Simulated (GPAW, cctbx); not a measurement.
# By hand: from a DFT structure factor to an extinction distance in hcp Ru

hcp Ru, P6_3/mmc (no. 194), a = 2.7221 Å, b = 2.7221 Å, c = 4.2810 Å, α = 90.00°, β = 90.00°, γ = 120.00°.

```csv
atom,mult.,x,y,z
Ru1,2,1/3,2/3,1/4
```

The start was typed in with rough parameters and relaxed.

A DFT run (GPAW, PBE, 450 eV, 10×10×6 k-points (along the axes of the calculation cell), Fermi–Dirac width 0.1 eV) gives the static X-ray structure factor of 002 as 65.946 e for the conventional cell; superposed free atoms give 66.381 e. **Problem.** Find the Fourier component V of the crystal potential and the two-beam extinction distance at 300 kV in both cases, then the holographic phase shift per nanometre.

## Step 1: Geometry

The cell volume is Ω = 27.47 Å³ and d(002) = 2.1405 Å, so g = 1/d = 0.4672 Å⁻¹.

## Step 2: The nuclei

Electrons feel nuclei as well as electrons, so the nuclear charges are summed with the same phases.

Phase sums Σ exp(2πi h·x), turned so that the total is real and positive: Ru +2.000. Then F_Z = 44 × (+2.000) = 88.00 e. The electron term has the same sign for this reflection.

## Step 3: Mott–Bethe

Poisson's equation, term by term, gives V = (e/4πε₀)(F_Z − F)/(πΩg²), with e/4πε₀ = 14.3996 V Å.

The prefactor is 14.3996 × 2.1405²/(π × 27.47) = 0.76443 V per electron. Free atoms: (88.00 − 66.381) × 0.76443 = 16.526 V. Crystal: (88.00 − 65.946) × 0.76443 = 16.859 V. F changes by -0.66 % and V by +2.0 %: the same 0.44 e is measured against F_Z − F = 21.6 e in place of F = 66.4 e.

## Step 4: Extinction distance

In the two-beam case ξ = 1/(λU) with U = 2γm₀eV/h², that is ξ = 150.41 V Å²/(γλV).

At 300 kV, λ = 0.01969 Å and γ = 1.5871. Free atoms: ξ = 291 Å. Crystal: ξ = 286 Å. The thickness fringes go as sin²(πt/ξ), so the two patterns slip by a quarter of a period when t|1/ξ₁ − 1/ξ₀| = 1/4, at t ≈ 362 nm. Thermal motion, absorption and many-beam coupling, left out here, change a real pattern.

## Step 5: Phase shift

A slab run (normal [210], unrelaxed) gives a mean inner potential of 30.24 V; free atoms give 32.83 V. The phase shift is φ = C_E V₀ t, with C_E = (2π/λE)(E + m₀c²)/(E + 2m₀c²).

C_E = 6.526 × 10⁻³ rad/(V nm). The shift is 0.1973 rad/nm in the crystal and 0.2142 rad/nm for free atoms. A sample 50 nm thick gives φ = 9.87 rad; read with the free-atom value it would seem 46.1 nm thick.

## Step 6: Answer

V(002) is 16.86 V against 16.53 V, and ξ is 286 against 291 Å. The phase shift is 0.197 rad/nm, and free atoms would misjudge a thickness by -8 %. Limits: static atoms, two beams.

Wall times in the study that this comes from, which may hold more runs than are used here (Ru), on shared hosts:

| program | run | level | atoms | k-mesh | cutoff | hardware | wall time |
| --- | --- | --- | --- | --- | --- | --- | --- |
| GPAW | relaxation | PBE | 2 | 10×10×6 | 570 eV | 4 MPI ranks of Arm Neoverse V1 | 20 s |
| GPAW | SCF and density | PBE | 2 | 10×10×6 | 450 eV | 4 MPI ranks of Arm Neoverse V1 | 8.6 s |
| cctbx | structure factors | – | – | – | – | 1 thread of Arm Neoverse V1 | 0.28 s |
| GPAW | slab of the crystal | PBE | – | 6×4×1 | 450 eV | 4 MPI ranks of Arm Neoverse V1 | 53 s |

Each time is that of one step. Some steps read the files of earlier runs, which need not all be listed here.

[Outputs are excerpts: Python notices, other lines and further rows are left out; steps that failed or that the build refused (PBEsol, TPSS) are not shown.]

[Logs are printed without paths, hosts, clocks, repeated set-up lines and the standing remarks that a program may print on its own settings, such as how far it seeks lower states.]
